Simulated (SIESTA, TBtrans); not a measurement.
# Green-function transport: 1,3-benzenedithiolate between adatoms on two Au(111) faces, 3 x 3 cell, part 2 of 3

A study of how the conductance of 1,3-benzenedithiolate between adatoms on two Au(111) faces, 3 x 3 cell changes with the level of theory. The current runs along the third cell vector; the first and last atoms are layers of the leads.

SIESTA 5.4.2 and TBtrans 5.4.2; PBE, numerical atomic orbitals (DZP), PseudoDojo norm-conserving files converted to PSML; other levels are named step by step (the session's first sound run).

So far. Step 2 (The electrode): SIESTA lists orbital radii in bohr. The longest on the lead's atoms, 6.13 bohr, is 3.24 Å, so two such orbitals overlap up to 6.49 Å; the nearest atoms of layers two apart are 9.78 Å apart. The projectors of the pseudopotentials let the Hamiltonian reach a little farther than the overlap.

**3. The junction at zero bias, case PBE, DZP**

This step: PBE, numerical atomic orbitals (DZP), PseudoDojo norm-conserving files converted to PSML; periodic run of the junction (SIESTA 5.4.2).

The junction runs as a periodic cell, and its Hamiltonian is saved for the transmission.

DEV.fdf

```
SystemLabel DEV
NumberOfAtoms 86
NumberOfSpecies 4
%block ChemicalSpeciesLabel
  1 79 Au
  2 16 S
  3 1 H
  4 6 C
%endblock ChemicalSpeciesLabel
LatticeConstant 1.0 Ang
%block LatticeVectors
  8.845906 0.000000 0.000000
  4.422953 7.660779 0.000000
  0.000000 0.000000 28.465832
%endblock LatticeVectors
AtomicCoordinatesFormat Ang
%block AtomicCoordinatesAndAtomicSpecies
  0.000000 0.000000 1.203775 1
  1.474318 2.553593 1.203775 1
  2.948635 5.107186 1.203775 1
  2.948635 0.000000 1.203775 1
  4.422953 2.553593 1.203775 1
  5.897271 5.107186 1.203775 1
  5.897271 0.000000 1.203775 1
  7.371588 2.553593 1.203775 1
  8.845906 5.107186 1.203775 1
  1.474318 0.851198 3.611326 1
  2.948635 3.404791 3.611326 1
  4.422953 5.958384 3.611326 1
  4.422953 0.851198 3.611326 1
  5.897271 3.404791 3.611326 1
  7.371588 5.958384 3.611326 1
  7.371588 0.851198 3.611326 1
  8.845906 3.404791 3.611326 1
  10.320223 5.958384 3.611326 1
  2.948635 1.702395 6.018877 1
  4.422953 4.255988 6.018877 1
  5.897271 6.809581 6.018877 1
  5.897271 1.702395 6.018877 1
  7.371588 4.255988 6.018877 1
  8.845906 6.809581 6.018877 1
  8.845906 1.702395 6.018877 1
  10.320223 4.255988 6.018877 1
  11.794541 6.809581 6.018877 1
  4.422953 2.553593 8.185672 1
  5.211408 4.586475 9.062039 2
  7.660059 5.999781 9.681897 3
  5.975476 5.012446 10.612290 4
  7.182108 5.716711 10.617197 4
  4.420150 4.139274 11.825356 3
  5.370017 4.667597 11.825362 4
  7.785250 6.067704 11.825378 4
  8.723013 6.617673 11.825384 3
  7.182088 5.716719 13.033550 4
  5.975457 5.012454 13.038442 4
  7.660023 5.999794 13.968857 3
  5.211364 4.586489 14.588683 2
  4.422953 2.553593 15.465059 1
  1.474318 0.851198 17.631854 1
  2.948635 3.404791 17.631854 1
  4.422953 5.958384 17.631854 1
  4.422953 0.851198 17.631854 1
  5.897271 3.404791 17.631854 1
  7.371588 5.958384 17.631854 1
  7.371588 0.851198 17.631854 1
  8.845906 3.404791 17.631854 1
  10.320223 5.958384 17.631854 1
  2.948635 1.702395 20.039405 1
  4.422953 4.255988 20.039405 1
  5.897271 6.809581 20.039405 1
  5.897271 1.702395 20.039405 1
  7.371588 4.255988 20.039405 1
  8.845906 6.809581 20.039405 1
  8.845906 1.702395 20.039405 1
  10.320223 4.255988 20.039405 1
  11.794541 6.809581 20.039405 1
  0.000000 0.000000 22.446955 1
  1.474318 2.553593 22.446955 1
  2.948635 5.107186 22.446955 1
  2.948635 0.000000 22.446955 1
  4.422953 2.553593 22.446955 1
  5.897271 5.107186 22.446955 1
  5.897271 0.000000 22.446955 1
  7.371588 2.553593 22.446955 1
  8.845906 5.107186 22.446955 1
  1.474318 0.851198 24.854506 1
  2.948635 3.404791 24.854506 1
  4.422953 5.958384 24.854506 1
  4.422953 0.851198 24.854506 1
  5.897271 3.404791 24.854506 1
  7.371588 5.958384 24.854506 1
  7.371588 0.851198 24.854506 1
  8.845906 3.404791 24.854506 1
  10.320223 5.958384 24.854506 1
  2.948635 1.702395 27.262057 1
  4.422953 4.255988 27.262057 1
  5.897271 6.809581 27.262057 1
  5.897271 1.702395 27.262057 1
  7.371588 4.255988 27.262057 1
  8.845906 6.809581 27.262057 1
  8.845906 1.702395 27.262057 1
  10.320223 4.255988 27.262057 1
  11.794541 6.809581 27.262057 1
%endblock AtomicCoordinatesAndAtomicSpecies
XC.Functional GGA
XC.Authors PBE
PAO.BasisSize DZP
PAO.EnergyShift 0.01 Ry
PAO.SplitNorm 0.15
Mesh.Cutoff 300 Ry
ElectronicTemperature 300 K
Spin non-polarized
MaxSCFIterations 200
SCF.MustConverge true
SCF.DM.Tolerance 0.0001
SCF.H.Tolerance 0.001 eV
SCF.Mixer.Method Pulay
SCF.Mixer.Weight 0.05
SCF.Mixer.History 10
WriteMullikenPop 1
%block kgrid.MonkhorstPack
  4 0 0 0.0
  0 4 0 0.0
  0 0 2 0.0
%endblock kgrid.MonkhorstPack
%block TS.Elecs
  Left
  Right
%endblock TS.Elecs
%block TS.Elec.Left
  HS ELEC.TSHS
  chemical-potential Left
  semi-inf-direction -A3
  electrode-position 1
  bulk false
  Eta 0.0001 eV
  Out-of-core true
  tbt.Out-of-core false
%endblock TS.Elec.Left
%block TS.Elec.Right
  HS ELEC.TSHS
  chemical-potential Right
  semi-inf-direction +A3
  electrode-position end -1
  bulk false
  Eta 0.0001 eV
  Out-of-core true
  tbt.Out-of-core false
%endblock TS.Elec.Right
%block TS.ChemPots
  Left
  Right
%endblock TS.ChemPots
%block TS.ChemPot.Left
  mu V/2
  contour.eq
    begin
      C-Left
      T-Left
    end
%endblock TS.ChemPot.Left
%block TS.Contour.C-Left
  part circle
  from -130.0 eV + V/2 to -10 kT + V/2
  points 40
  method g-legendre
%endblock TS.Contour.C-Left
%block TS.Contour.T-Left
  part tail
  from prev to inf
  points 10
  method g-fermi
%endblock TS.Contour.T-Left
%block TS.ChemPot.Right
  mu -V/2
  contour.eq
    begin
      C-Right
      T-Right
    end
%endblock TS.ChemPot.Right
%block TS.Contour.C-Right
  part circle
  from -130.0 eV - V/2 to -10 kT - V/2
  points 40
  method g-legendre
%endblock TS.Contour.C-Right
%block TS.Contour.T-Right
  part tail
  from prev to inf
  points 10
  method g-fermi
%endblock TS.Contour.T-Right
TS.Elecs.Neglect.Principal true
TS.Contours.Eq.Pole 2.5 eV
%block TS.Contours.nEq
  neq
%endblock TS.Contours.nEq
%block TS.Contour.nEq.neq
  part line
  from -|V|/2 - 5 kT to |V|/2 + 5 kT
  delta 0.02 eV
  method mid-rule
%endblock TS.Contour.nEq.neq
SaveElectrostaticPotential true
DM.UseSaveDM true
SolutionMethod diagon
TS.HS.Save true
```

Run with:

```bash
$ OMP_NUM_THREADS=1 mpirun -n 4 siesta DEV.fdf > dzp.scf0.out
```

What it wrote:

```text
[set-up: chosen lines alone; mixer, timer, moment and ruler lines and repeats of a warning are left out throughout]
                           *  WELCOME TO SIESTA  *
reinit: Reading from file DEV.fdf
reinit: System Label: DEV
Semicore shell(s) with  8 electrons included in the valence for Au
# WARNING: This information might be incomplete!
siesta: System type = bulk
initatomlists: Number of atoms, orbitals, and projectors:     86  1530  1954
redata: Spin configuration                          = none
redata: Mesh Cutoff                                 =   300.0000 Ry
redata: Max. number of SCF Iter                     =      200
Total number of electrons:  1446.000000
siesta: k-grid: Number of k-points = 23
Attempting to read DM from file... Failed...
InitMesh: MESH = 80 x 80 x 300 = 1920000
InitMesh: Mesh cutoff (required, used) =   300.000   301.395 Ry
[...]
iscf     Eharris(eV)        E_KS(eV)     FreeEng(eV)     dDmax    Ef(eV) dHmax(eV)
   scf:    1  -297392.647073  -299068.924521  -299068.987575  2.049707  0.136580 90.552319
   scf:    2  -293318.087415  -298020.200672  -298020.314130  1.355878 -0.520237134.997103
   scf:    3  -299018.952516  -299693.718439  -299693.808971  1.078039 -0.591673 34.819436
   scf:    4  -299912.051059  -299823.857877  -299823.961241  0.313654 -1.171123 20.294843
   scf:    5  -299855.918753  -299847.605967  -299847.716212  0.092290 -1.304589 16.250609
   scf:    6  -299809.384310  -299889.181997  -299889.251623  0.810053 -2.170269 26.806754
   scf:    7  -299976.219697  -299950.454994  -299950.534709  0.556014 -2.315437  5.912203
   scf:    8  -299961.566506  -299959.309313  -299959.372868  0.150340 -2.517893  3.523511
   scf:    9  -299955.382946  -299957.948427  -299958.006313  0.065074 -2.479994  5.666600
   scf:   10  -299960.145884  -299959.168685  -299959.228335  0.021871 -2.487168  4.321534
   scf:   11  -299960.214747  -299960.444821  -299960.510286  0.058313 -2.557268  0.700018
   scf:   12  -299960.440198  -299960.495697  -299960.559377  0.021498 -2.543659  0.715673
   scf:   13  -299960.516976  -299960.527075  -299960.591858  0.012639 -2.549022  0.211736
   scf:   14  -299960.530515  -299960.532735  -299960.597006  0.004540 -2.547542  0.237149
   scf:   15  -299960.540393  -299960.536928  -299960.601157  0.001891 -2.550946  0.242704
   scf:   16  -299960.540862  -299960.542074  -299960.606718  0.006203 -2.558011  0.122905
   scf:   17  -299960.542843  -299960.542657  -299960.607623  0.002612 -2.563437  0.161401
   scf:   18  -299960.546199  -299960.545254  -299960.610182  0.001858 -2.565198  0.021313
   scf:   19  -299960.545417  -299960.545342  -299960.610322  0.000471 -2.566261  0.025009
   scf:   20  -299960.545301  -299960.545372  -299960.610479  0.001208 -2.568513  0.041598
   scf:   21  -299960.545552  -299960.545528  -299960.610606  0.000496 -2.569169  0.008109
   scf:   22  -299960.545533  -299960.545533  -299960.610625  0.000228 -2.569898  0.007313
   scf:   23  -299960.545554  -299960.545544  -299960.610638  0.000102 -2.570282  0.004922
   scf:   24  -299960.545554  -299960.545550  -299960.610652  0.000195 -2.570762  0.003101
   scf:   25  -299960.545546  -299960.545549  -299960.610655  0.000121 -2.571096  0.001976
   scf:   26  -299960.545548  -299960.545548  -299960.610656  0.000090 -2.571327  0.000900
SCF Convergence by DM+H criterion
max |DM_out - DM_in|         :     0.0000897298
max |H_out - H_in|      (eV) :     0.0008995567
SCF cycle converged after 26 iterations
[...]
siesta: E_KS(eV) =          -299960.5455
[...]
Max    0.964702    constrained
[...]
[... cut ...]
[...]
siesta: Final energy (eV):
siesta:  Band Struct. =  -47953.324488
siesta:       Kinetic =   86453.427815
siesta:       Hartree =  554326.786680
siesta:         Edftu =       0.000000
siesta:       Eso     =       0.000000
siesta:    Ext. field =       0.000000
siesta:         Exch. =  -49872.188669
siesta:         Corr. =   -3092.748903
siesta:     Bulk bias =       0.000000
siesta:   Exch.-corr. =  -52964.937573
siesta:  Ion-electron =-1204869.484374
siesta:       Ion-ion =  317093.661903
siesta:       Ekinion =       0.000000
siesta: D3 dispersion =       0.000000
siesta:         Total = -299960.545548
siesta:         Fermi =      -2.571327
[...]
WARNING: BASIS_ENTHALPY and BASIS_HARRIS_ENTHALPY files are deprecated. They will be removed in future releases.
[...]
dhscf: Vacuum level (max, mean) =    2.207475    2.022473 eV
[...]
Job completed
Job completed
```

Wall time 42 min (4 MPI ranks of Arm Neoverse V1, shared host); peak memory 1.7 GiB.

Numbers from this step:

```
free energy  : -299960.6107 eV
Fermi energy : -2.571 eV
orbitals     : 1530
```

This run is periodic; the leads' self-energies come in only at the next step. The largest force on an atom between the electrode layers is 1.5 eV/Å, so this geometry lies well off its minimum at this level.

**4. Transmission at zero bias, case PBE, DZP**

This step: PBE, numerical atomic orbitals (DZP), PseudoDojo norm-conserving files converted to PSML; Hamiltonian of the periodic cell between leads' self-energies (TBtrans 5.4.2).

T(E) comes from the Green function of the saved Hamiltonian with both leads attached, energy by energy.

TBT.fdf

```
TS.Voltage 0 eV
TBT.HS DEV.TSHS
%block TBT.k
  4 0 0 0.0
  0 4 0 0.0
  0 0 1 0.0
%endblock TBT.k
%block TBT.Contour.line
  from -1.02 eV to 1.02 eV
  delta 0.04 eV
  method mid-rule
%endblock TBT.Contour.line
TBT.T.Bulk true
TBT.DOS.Gf true
TBT.T.Eig 3
TBT.Elecs.Eta 0.0001 eV
%include DEV.fdf
```

Run with:

```bash
$ OMP_NUM_THREADS=1 mpirun -n 4 tbtrans TBT.fdf > dzp.tbt0.out
```

What it wrote:

```text
[set-up: chosen lines alone; mixer, timer, moment and ruler lines and repeats of a warning are left out throughout]
                           *  WELCOME TO TBtrans  *
reinit: Reading from file TBT.fdf
reinit: System Label: DEV
tbt: Number of transport k-points = 10
tbt: Electronic temperature (reference)             =  300.0000 K
tbt: No applied bias
tbt:           >> Electrodes <<
tbt: >> Left
tbt:   Chemical shift                               =    0.000000 eV
tbt:   Electronic temperature                       =  300.000000 K
tbt:   Electrode self-energy imaginary Eta          =  0.1000E-03 eV
tbt: >> Right
tbt:   Chemical shift                               =    0.000000 eV
tbt:   Electronic temperature                       =  300.000000 K
tbt:   Electrode self-energy imaginary Eta          =  0.1000E-03 eV
ts:              >> TBtrans contour <<
 Left principal cell is perfect!
 Right principal cell is perfect!
Region (32): [A]-device
  [ 28 -- 59 ]
  [ 1 -- 27 ]
  [ 28 -- 36 ]
  [ 60 -- 86 ]
  [ 42 -- 59 ]
Region (3): [TRI] device region
tbt: [memory] sum of electrode and sparse: 52.656 MB
tbt: Estimated file size of DEV.TBT.nc: 3.002 MB
[...]
Currents (ensure entire Fermi function window):
Left -> Right, V [V] / I [A]:  0.00000     V /  0.00000     A
Left -> Right, V [V] / P [W]:  0.00000     V /  0.00000     W
```

Wall time 30 min (4 MPI ranks); peak memory 0.64 GiB.

This step gave:

| Quantity | Value |
| --- | --- |
| transmission at the Fermi level | 0.05780 |
| open channels of the lead | 7.685 |
| conductance | 0.06271 G₀ |
| thermopower | 57.20 μV/K |

One spin. Table of transmission by energy, zero at the Fermi level:

energy (eV), transmission and a bar:
```
   -1.000      0.560 #####################
   -0.920      0.359 #############
   -0.800      0.161 ######
   -0.720      0.137 #####
   -0.600      0.348 #############
   -0.520      0.661 #########################
   -0.440      0.796 ##############################
   -0.320      0.607 #######################
   -0.240      0.346 #############
   -0.160      0.197 #######
   -0.040      0.080 ###
    0.000      0.058 ##
    0.040      0.043 #
    0.160      0.022 #
    0.240      0.016 
    0.320      0.030 #
    0.440      0.020 #
    0.520      0.011 
    0.600      0.008 
    0.720      0.006 
    0.800      0.005 
    0.920      0.005 
    1.000      0.005
```

At the mean Fermi level; k in fractions of b1, b2. Transmission by k:

```tsv
k1	k2	weight	t
-0.25	-1.09e-17	0.125	0.05907
0	0	0.0625	0.2087
0.5	2.17e-17	0.0625	0.03982
-0.25	0.25	0.125	0.04755
0	0.25	0.125	0.05835
0.25	0.25	0.125	0.0546
0.5	0.25	0.125	0.03613
-0.25	0.5	0.125	0.04391
0	0.5	0.0625	0.04749
0.5	0.5	0.0625	0.02955
```

One spin. The open channels of the lead by energy, zero at the Fermi level:

energy (eV), open channels of the lead and a bar from the least value:
```
   -1.000       5.69 
   -0.920       5.69 
   -0.880       5.69 
   -0.800       5.69 
   -0.720       5.69 
   -0.640       5.69 
   -0.600       5.81 ##
   -0.520       5.81 ##
   -0.440       6.56 #############
   -0.360       6.56 #############
   -0.320       7.68 ##############################
   -0.240       7.68 ##############################
   -0.160       7.68 ##############################
   -0.120       7.68 ##############################
   -0.040       7.68 ##############################
    0.000       7.68 ##############################
    0.040       7.68 ##############################
    0.120       7.68 ##############################
    0.160       7.68 ##############################
    0.240       7.31 ########################
    0.320       7.31 ########################
    0.360       7.31 ########################
    0.440       7.31 ########################
    0.520       7.31 ########################
    0.600       7.31 ########################
    0.640       7.31 ########################
    0.720       7.31 ########################
    0.800       7.31 ########################
    0.880       7.31 ########################
    0.920       7.31 ########################
    1.000       7.31 ########################
```

The eigenchannel transmission by energy, zero at the Fermi level:

```tsv
energy (eV)	channel 1	channel 2	channel 3
-1.000	0.555	0.00480	1.0e-4
-0.960	0.464	0.00642	9.7e-5
-0.880	0.258	0.0123	8.5e-5
-0.840	0.187	0.0178	7.8e-5
-0.800	0.134	0.0264	7.1e-5
-0.720	0.0905	0.0466	5.6e-5
-0.680	0.124	0.0404	4.9e-5
-0.640	0.200	0.0307	4.2e-5
-0.560	0.489	0.0176	3.4e-5
-0.520	0.647	0.0136	3.1e-5
-0.440	0.787	0.00867	2.8e-5
-0.400	0.784	0.00718	2.8e-5
-0.360	0.723	0.00606	2.7e-5
-0.280	0.461	0.00471	2.0e-5
-0.240	0.342	0.00425	1.8e-5
-0.200	0.255	0.00387	1.7e-5
-0.120	0.147	0.00323	1.5e-5
-0.080	0.108	0.00294	1.5e-5
-0.040	0.0770	0.00267	1.4e-5
0.000	0.0553	0.00243	1.4e-5
0.040	0.0409	0.00219	1.5e-5
0.080	0.0313	0.00198	1.5e-5
0.120	0.0248	0.00178	1.6e-5
0.200	0.0165	0.00142	1.9e-5
0.240	0.0153	0.00114	2.0e-5
0.280	0.0206	9.2e-4	2.1e-5
0.360	0.0331	6.5e-4	2.3e-5
0.400	0.0272	5.7e-4	2.5e-5
0.440	0.0195	5.0e-4	2.7e-5
0.520	0.0110	4.0e-4	3.4e-5
0.560	0.00898	3.6e-4	3.8e-5
0.640	0.00680	3.0e-4	4.8e-5
0.680	0.00615	2.8e-4	5.2e-5
0.720	0.00567	2.6e-4	5.8e-5
0.800	0.00500	2.3e-4	6.9e-5
0.840	0.00477	2.3e-4	7.5e-5
0.880	0.00458	2.2e-4	8.2e-5
0.960	0.00429	2.2e-4	9.7e-5
1.000	0.00419	2.2e-4	1.0e-4
```

The conductance is 0.0627 G0. The largest eigenchannels at the Fermi level pass 0.055 and 0.0024 (means over the transverse mesh). The thermopower is positive, since T(E) falls through the Fermi level. By hand: With G0 = 2e²/h = 77.48 µS, G = 0.0627 × 77.48 µS = 4.86 µS, a resistance of 206 kΩ a cell. Mott's formula S = −(π²k²T/3e) d ln T/dE has the factor 7.33 µV/K × eV at 300 K; T(−0.05 eV) = 0.08746 and T(+0.05 eV) = 0.04069 give a slope of -7.65 per eV and S ≈ 56.1 µV/K, against 57.2 from the full integral.

[end of part 2 of 3]

[Logs are printed without paths, hosts, clocks, repeated set-up lines and the standing remarks that a program may print on its own settings, such as how far it seeks lower states.]

[Hosts, paths, dates, database ids (printed as entryN), source tags and the programs' standing remarks are cut or masked in the printed files.]

[The hand estimate by Mott's formula is printed only where it lies within 25 % of the full integral.]
